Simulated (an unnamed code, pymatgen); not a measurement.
## Powder indexing, worked

A single-phase powder gives the lines below with Co Kα (mean) X-rays, λ = 1.79026 Å. It contains Sn, Fe and Mg. Its calculated density is 6.75 g/cm³.

The pattern is calculated, not measured: kinematic powder X-ray diffraction, neutral independent atoms without anomalous dispersion, Lorentz-polarisation factor of an unpolarised beam without monochromator (pymatgen; no thermal factor). The library's third form-factor coefficient of Sn was corrected from 2.118 to 2.78. Listed are lines of intensity 1 or more between 10° and 80°.

```tsv
2θ (°)	I
16.030	13.8
28.555	100.0
32.384	5.0
36.813	49.6
39.089	19.4
42.500	47.7
49.453	9.2
49.829	55.5
51.637	84.2
56.473	45.9
59.106	1.6
64.489	20.7
66.622	3.0
67.796	10.3
69.334	15.8
78.323	9.3
78.615	29.6
```

**Task.** Index the lines, give the cell and say what the absences tell of the space group.

A cell with tetragonal axes accounts for every line: 1/d² = (h² + k²)/a² + l²/c². Least squares over the listed lines gives 1/a² = 0.069839 and 1/c² = 0.006066 Å⁻².

```
2θ (°)  1/d² obs  hkl  1/d² calc
16.030   0.02426  002    0.02426
28.555   0.07591  101    0.07591
32.384   0.09705  004    0.09705
36.813   0.12443  103    0.12443
39.089   0.13968  110    0.13968
42.500   0.16394  112    0.16394
49.453   0.21836  006    0.21836
49.829   0.22148  105    0.22148
51.637   0.23673  114    0.23673
56.473   0.27935  200    0.27936
59.106   0.30362  202    0.30362
64.489   0.35526  211    0.35526
66.622   0.37641  204    0.37641
67.796   0.38820  008    0.38820
69.334   0.40379  213    0.40379
78.323   0.49772  206    0.49772
78.615   0.50084  215    0.50084
```

Cell: a = 3.7840 Å, c = 12.8399 Å; volume 183.8 Å³.

All indices obey h+k+l=2n, so the lattice is body-centred (I). The space group sets no further condition on zones or rows. Absences alone leave I4, I-4, I4/m, I422, I4mm, I-4m2, I-42m and I4/mmm; intensities must choose among them.

The cell's mass is ρV/1.6605 = 747 u, which 2 × MgFe2Sn2 (373.41 u each) matches.

The structure behind the pattern is MgFe2Sn2 in I4/mmm (no. 139):

| site | atom | x | y | z |
| --- | --- | --- | --- | --- |
| 4e | Sn | 1/2 | 1/2 | 0.1127 |
| 4d | Fe | 1/2 | 0 | 1/4 |
| 2a | Mg | 0 | 0 | 0 |

The structure is made up (other elements in a known structure type) and was relaxed with DFT (PBEsol) in that symmetry; it need not be stable.

Wall times of the underlying runs (MgFe2Sn2), all on 4 threads of Arm Neoverse V1, shared host:

| program | run | level | atoms | k-mesh | cutoff | wall time |
| --- | --- | --- | --- | --- | --- | --- |
| pymatgen | X-ray powder pattern | – | – | – | – | 1.8 s |
| unnamed code | cell relaxation | PBEsol, spin-polarised | 5 | 9×9×9 | 420 eV | 3 min |

[Logs are printed without paths, hosts, clocks, repeated set-up lines and the standing remarks that a program may print on its own settings, such as how far it seeks lower states.]

[A formula made up here can match a known compound.]
